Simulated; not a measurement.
# A low-energy model for ZrS2 (1T sheet): bands, U and J, part 2 of 2

Wanted: the parameters of a Hubbard-Kanamori model for ZrS2 (1T sheet).

Non-magnetic PBEsol, then constrained RPA, plane waves, PAW.

So far. Step 2 (PBEsol bands and orbital weights): The gap is indirect, with the least direct gap 0.58 eV higher. Step 3 (Constrained RPA: Zr t2g, bands c1 to c3, 6×6×1 mesh …): On the Zr t2g shell, screening brings the on-site interaction from 9.1 eV down to U = 2.33 eV.

### Step 4. Constrained RPA: Zr t2g + anion p, bands v6 to c3, 6×6×1 mesh, medium accuracy

Level of this step: constrained RPA on PBEsol, plane waves, PAW.

The input, input.yaml:

```yaml
crystal:
  lattice:
    - [0.0, 2.57010551, 2.57010551]
    - [2.57010551, -2.57010551, 0.0]
    - [17.09949059, 17.09949059, -17.09949059]
  atoms:
    - { symbol: Zr, position: [0.0, 0.0, 0.3192165679] }
    - { symbol: S, position: [0.3333333333, 0.6666666667, 0.3680819828] }
    - { symbol: S, position: [0.6666666667, 0.3333333333, 0.270351153] }
  periodic: [true, true, false]
kpoints:
  mp_grid: { grid: [6, 6, 1] }
hamiltonian:
  xc: pbesol
scf:
  occupations: { method: gaussian, width: 0.08 }
  n_extra_bands: 19
  max_iter: 150
  lower_state_search: "off"
output:
  crpa:
    kmesh: [6, 6, 1]
    target_bands: [v6, c3]
    projections:
      - { species: Zr, l: d, shell: 4, orbitals: [dxz, dyz, dxy] }
      - { species: S, l: p, shell: 3 }
  local_orbitals:
    kmesh: [12, 12, 1]
    orbitals:
      - { species: Zr, l: d, shell: 4, orbitals: [dxz, dyz, dxy] }
      - { species: S, l: p, shell: 3 }
    window: { bands: [v6, c3] }
    seedname: lo
```

Run with:

```
> dft run input.yaml --threads 4 --pin off --max-ram 14745MiB --backend cpu --events-out ev --progress --plain --runs-dir out
```

Numbers of over 12 decimals in the logs are rounded to 6 here.

Log:

```text
[...]
Crystal: 3 atoms, lattice volume = 338.849 Å³
Basis set: ecut = 420 eV, 6531 PW (Γ)
Bands: 31, of which v1, the nominal top of the filled ones, is band 12 counted from 1 (11 counted from 0)
Symmetry: 12 space group operations
[...]
k-points: 7 of 36
[...]
SCF iter   1: F=—  HF=-5903.108378 eV  |F-HF|=—  |Δ(HF+E_count)|=         —  Δρ=2.26e-3  dr2=3.22e-2  ethr=1.77e-3  ⟨swp⟩=10.6  Hψ=1707  notcnv=0  defer=60
[...]
SCF iter   7: F=-5903.102453 eV  HF=-5903.102453 eV  |F-HF|=6.01e-9  |Δ(HF+E_count)|=   9.83e-8  Δρ=2.29e-6  dr2=1.20e-8  ethr=4.17e-10  ⟨swp⟩=21.0  Hψ=2118  notcnv=0
SCF 1 converged in 7 iterations: F = -5903.102453 eV  dr2 = 1.20e-8
[...]
cRPA screening: q 1/36
cRPA screening: q 2/36
cRPA screening: q 6/36 (q-point 3)
cRPA screening: q 10/36 (q-point 4)
cRPA screening: q 12/36 (q-point 8)
cRPA screening: q 14/36 (q-point 9)
cRPA screening: q 18/36 (q-point 10)
cRPA screening: q 22/36 (q-point 11)
cRPA screening: q 26/36 (q-point 12)
cRPA screening: q 28/36 (q-point 15)
cRPA screening: q 30/36 (q-point 16)
cRPA screening: q 34/36 (q-point 17)
cRPA screening: q 36/36 (q-point 22)
SCF converged after 7 iterations
Free energy (F): -5903.102453 eV
[...]
Internal energy: -5903.102453 eV  (E = F + TS)
E sigma→0 (E₀):  -5903.102453 eV
Fermi energy:    -5.862384 eV
[...]
--- Band table (eV; the first three rows and the last of 7) ---
  k-point 0: bands = [... 8 lower, -9.0773, -7.2954, -6.3790, -6.3790, -4.7659, -4.7659, -3.8279, -1.0832 (-1.0832°), ... 15 higher]
  k-point 1: bands = [... 8 lower, -8.9209, -7.8417, -6.9832, -6.8493, -4.7608, -3.9918, -3.4477, -1.8771, ... 15 higher]
  k-point 2: bands = [... 8 lower, -8.8544, -8.7966, -7.3684, -7.2163, -5.1623, -3.2211, -2.9044, -1.1292, ... 15 higher]
  k-point 6: bands = [... 8 lower, -9.5837, -8.2624, -8.2624, -8.0032, -4.0077, -3.2160, -3.2160, -0.9910, ... 15 higher]
  ° read free of the cell's end (the report's vacuum.weakly_bound_levels)
[...]
χ-basis size per q: N_G = 1194..1250
[...]
Each shell's averages of U are screened by what lies outside the whole window alone: parameters of one model of all the shells.
    Site 0, 4D, 3 of 5 d orbitals (Wannier functions 1, 2, 3; wannier90's mr 2, 3, 5):
      screened: U = 4.9458 eV, U' = 4.2595 eV, J = 0.3322 eV
      screened, to within: U = 9.3e-3 eV, U' = 9.3e-3 eV, J = 4.7e-4 eV
      bare: V = 11.2314 eV, V' = 10.3197 eV, J = 0.4397 eV
    Site 1, 3P, 3 of 3 p orbitals (Wannier functions 4, 5, 6; wannier90's mr 1, 2, 3):
      screened: U = 5.5180 eV, U' = 4.5944 eV, J = 0.3979 eV
      screened, to within: U = 1.2e-2 eV, U' = 1.2e-2 eV, J = 7.7e-4 eV
      bare: V = 11.7647 eV, V' = 10.3229 eV, J = 0.6159 eV
    Site 2, 3P, 3 of 3 p orbitals (Wannier functions 7, 8, 9; wannier90's mr 1, 2, 3):
      screened: U = 5.5180 eV, U' = 4.5944 eV, J = 0.3979 eV
      screened, to within: U = 1.2e-2 eV, U' = 1.2e-2 eV, J = 7.7e-4 eV
      bare: V = 11.7647 eV, V' = 10.3229 eV, J = 0.6159 eV
[...]
```

Elapsed: 4.2 min, on 4 threads of Arm Neoverse V2, shared host; peak memory 1.9 GiB; 17 min of CPU time.

This step gave:

- U: 4.946 eV
- U prime (inter-orbital): 4.259 eV
- J: 0.3322 eV
- bare V: 11.23 eV
- bare J: 0.4397 eV
- stated bound on U: 0.009249 eV
- U over bare V: 0.4404
- electrons in the window: 12
- head of the constrained inverse dielectric matrix: 0.7524
- least eigenvalue of the projection's overlap: 0.5002
- target functions: 9
- bands in the sums: 30
- r.m.s. miss of the model bands: 5.83e-4 eV
- width of the target bands: 8.165 eV
- weight of the projected orbitals in the window: 0.9480

On the Zr t2g shell, screening brings the on-site interaction from 11.2 eV down to U = 4.95 eV.

Kanamori averages over each shell's functions. Crpa shells, by row:

```tsv
site	element	shell	orbitals	U (eV)	U' (eV)	J (eV)	bare V (eV)	bare V' (eV)	bare J (eV)	bound on U (eV)
1	Zr	4D	3	4.946	4.259	0.3322	11.23	10.32	0.4397	0.009249
2	S	3P	3	5.518	4.594	0.3979	11.76	10.32	0.6159	0.01103
3	S	3P	3	5.518	4.594	0.3979	11.76	10.32	0.6159	0.01103
```

Density-density elements U_iijj, eV. U matrix, by row:

```tsv
orbital	Zr1 dxz	Zr1 dyz	Zr1 dxy	S2 pz	S2 px	S2 py	S3 pz	S3 px	S3 py
Zr1 dxz	4.946	4.259	4.259	2.632	3.104	2.574	3.104	2.632	2.574
Zr1 dyz	4.259	4.946	4.259	2.392	2.762	2.392	3.104	2.574	2.632
Zr1 dxy	4.259	4.259	4.946	2.574	3.104	2.632	2.762	2.392	2.392
S2 pz	2.632	2.392	2.574	5.518	4.594	4.594	2.263	2.333	2.15
S2 px	3.104	2.762	3.104	4.594	5.518	4.594	2.333	2.263	2.15
S2 py	2.574	2.392	2.632	4.594	4.594	5.518	2.15	2.15	2.042
S3 pz	3.104	3.104	2.762	2.263	2.333	2.15	5.518	4.594	4.594
S3 px	2.632	2.574	2.392	2.333	2.263	2.15	4.594	5.518	4.594
S3 py	2.574	2.632	2.392	2.15	2.15	2.042	4.594	4.594	5.518
```

Exchange elements U_ijji, eV. J matrix, by row:

```tsv
orbital	Zr1 dxz	Zr1 dyz	Zr1 dxy	S2 pz	S2 px	S2 py	S3 pz	S3 px	S3 py
Zr1 dxz	-	0.332	0.332	0.052	0.139	0.011	0.139	0.052	0.011
Zr1 dyz	0.332	-	0.332	0.005	0.036	0.005	0.139	0.011	0.052
Zr1 dxy	0.332	0.332	-	0.011	0.139	0.052	0.036	0.005	0.005
S2 pz	0.052	0.005	0.011	-	0.398	0.398	0.003	0.009	0.001
S2 px	0.139	0.036	0.139	0.398	-	0.398	0.009	0.003	0.001
S2 py	0.011	0.005	0.052	0.398	0.398	-	0.001	0.001	0
S3 pz	0.139	0.139	0.036	0.003	0.009	0.001	-	0.398	0.398
S3 px	0.052	0.011	0.005	0.009	0.003	0.001	0.398	-	0.398
S3 py	0.011	0.052	0.005	0.001	0.001	0	0.398	0.398	-
```

Projected local orbitals of the target window. The electronic bands at the labelled points (eV, zero at the Fermi level; v1 is the highest filled band, c1 the lowest empty one):

```tsv
point	v4	v3	v2	v1	c1	c2	c3
Γ	-3.21	-1.43	-0.52	-0.52	1.10	1.10	2.03
halfway	-2.96	-2.88	-1.41	-1.01	0.90	2.33	2.71
M	-3.00	-2.87	-1.73	-1.47	0.52	2.91	3.24
halfway	-2.82	-2.70	-2.36	-1.80	1.25	2.83	2.91
K	-3.72	-2.40	-2.40	-2.14	1.85	2.65	2.65
halfway	-3.29	-2.53	-2.11	-1.04	1.52	1.81	3.04
Γ	-3.21	-1.43	-0.52	-0.52	1.10	1.10	2.03
```

The same for Kohn-Sham, solved directly:

```tsv
point	v4	v3	v2	v1	c1	c2	c3
Γ	-3.21	-1.43	-0.52	-0.52	1.10	1.10	2.03
M	-3.00	-2.87	-1.73	-1.47	0.52	2.91	3.24
K	-3.72	-2.40	-2.40	-2.14	1.85	2.65	2.65
Γ	-3.21	-1.43	-0.52	-0.52	1.10	1.10	2.03
```

The first set of electronic bands as a text plot (rows in eV, shown from -4.9 to 2.0 only):

```
    1.9 |+    ++                      +++++++     ++++          +
    1.6 |   ++                       +       ++++++++++++++
    1.3 | ++++                     ++                      +++++
    1.0 |+++  ++++++              +                             +
    0.7 |           ++++++     +++
    0.4 |                 +++++
    0.1 |
   -0.1 |
   -0.4 |*                                                      *
   -0.7 | ****                                               ***
   -1.0 |     ******                                *********
   -1.3 |*****  ********                          **     ********
   -1.6 |           ************               ***
   -1.9 |     **                ********   ****       *****
   -2.2 |                         *     ***         **
   -2.5 |       **                 **********************
   -2.7 |         **    *************        *******
   -3.0 |   ********************    **       *******  *******
   -3.3 |*****            ******      **   **       **       ****
   -3.6 |     ************      *****   ***         **   ****
   -3.9 |       ****                 **********************
   -4.2 |   ****    **               ***   *******         **
   -4.5 |***          **           **                        ****
   -4.8 |               ***********
         Γ                   M           K                      Γ
```

Onsite levels, by row:

```tsv
orbital	level less Fermi level (eV)
Zr1 dxz	1.037
Zr1 dyz	1.037
Zr1 dxy	1.037
S2 pz	-2.249
S2 px	-2.249
S2 py	-2.249
S3 pz	-2.249
S3 px	-2.249
S3 py	-2.249
```

Largest distinct elements between sites. Hoppings, by row:

```tsv
from	to	cell	distance (Å)	t (eV)
S3 px	Zr1 dxy	1 0 0	2.549	1.036
S3 pz	S2 pz	-1 -1 0	5.098	0.7174
Zr1 dxz	Zr1 dxz	-1 -1 0	3.635	-0.6605
S3 pz	S2 pz	0 0 0	3.575	0.2097
Zr1 dxz	Zr1 dxz	-1 0 0	3.635	0.1866
Zr1 dxz	Zr1 dyz	0 -1 0	3.635	-0.1677
S3 py	S3 py	0 1 0	3.635	0.1637
S3 px	S3 pz	-1 -1 0	3.635	0.1246
S3 py	S2 py	1 1 0	5.098	-0.1096
Zr1 dxz	S3 py	0 1 0	4.439	-0.0995
Zr1 dxz	S3 px	-1 -1 0	2.549	-0.097
Zr1 dxz	S3 pz	1 1 0	5.738	-0.0939
```

### Step 5. The windows together

Times are wall times on 4 threads of Arm Neoverse V2, shared host, good to a factor of about two.

```tsv
target	bands	functions	width (eV)	bare V (eV)	U (eV)	U′ (eV)	J (eV)	U/V	time
Zr t2g	c1–c3	3	2.72	9.12	2.33	1.87	0.22	0.26	79 s
Zr t2g + anion p	v6–c3	9	8.17	11.23	4.95	4.26	0.33	0.44	4.2 min
```

### Step 6. Outcome

| Item | Value |
| --- | --- |
| Zr t2g | U 2.33 eV, U′ 1.87 eV, J 0.22 eV, bare V 9.1 eV |
| Zr t2g + anion p | U 4.95 eV, U′ 4.26 eV, J 0.33 eV, bare V 11.2 eV |
| method | constrained RPA on non-magnetic PBEsol, 6×6×1 mesh, static; search for lower states off |

In words: For Zr t2g, screening cuts the on-site interaction from 9.12 eV to 2.33 eV (26 %), while J goes only from 0.31 eV to 0.22 eV: the monopole is screened far more than the multipoles. U − 2J differs from U′ by +0.02 eV, so the Kanamori relation holds well. U is 0.86 times the width of the target bands. With the window Zr t2g + anion p U becomes 4.95 eV and the bare V 11.23 eV, so U/V goes from 0.26 to 0.44. The window Zr t2g is empty, so it holds no transition to leave out and its U is the fully screened RPA value. The parent state is non-magnetic and the interaction static (zero frequency); U depends on the window and the orbitals, so it belongs to this model alone. A window that holds the anion p bands defines a model with explicit ligands; its U belongs to that model and is not the U of DFT+U.

[Paths, hosts, dates, memory and timing lines, banners, echoed tables and standing remarks are left out of the program output.]

[Logs are printed without paths, hosts, clocks, repeated set-up lines and the standing remarks that a program may print on its own settings, such as how far it seeks lower states.]

[Runs of the session that timed out or met a known fault of the program may be left out.]

[Hosts, paths, dates, database ids (printed as entryN), source tags and the programs' standing remarks are cut or masked in the printed files.]
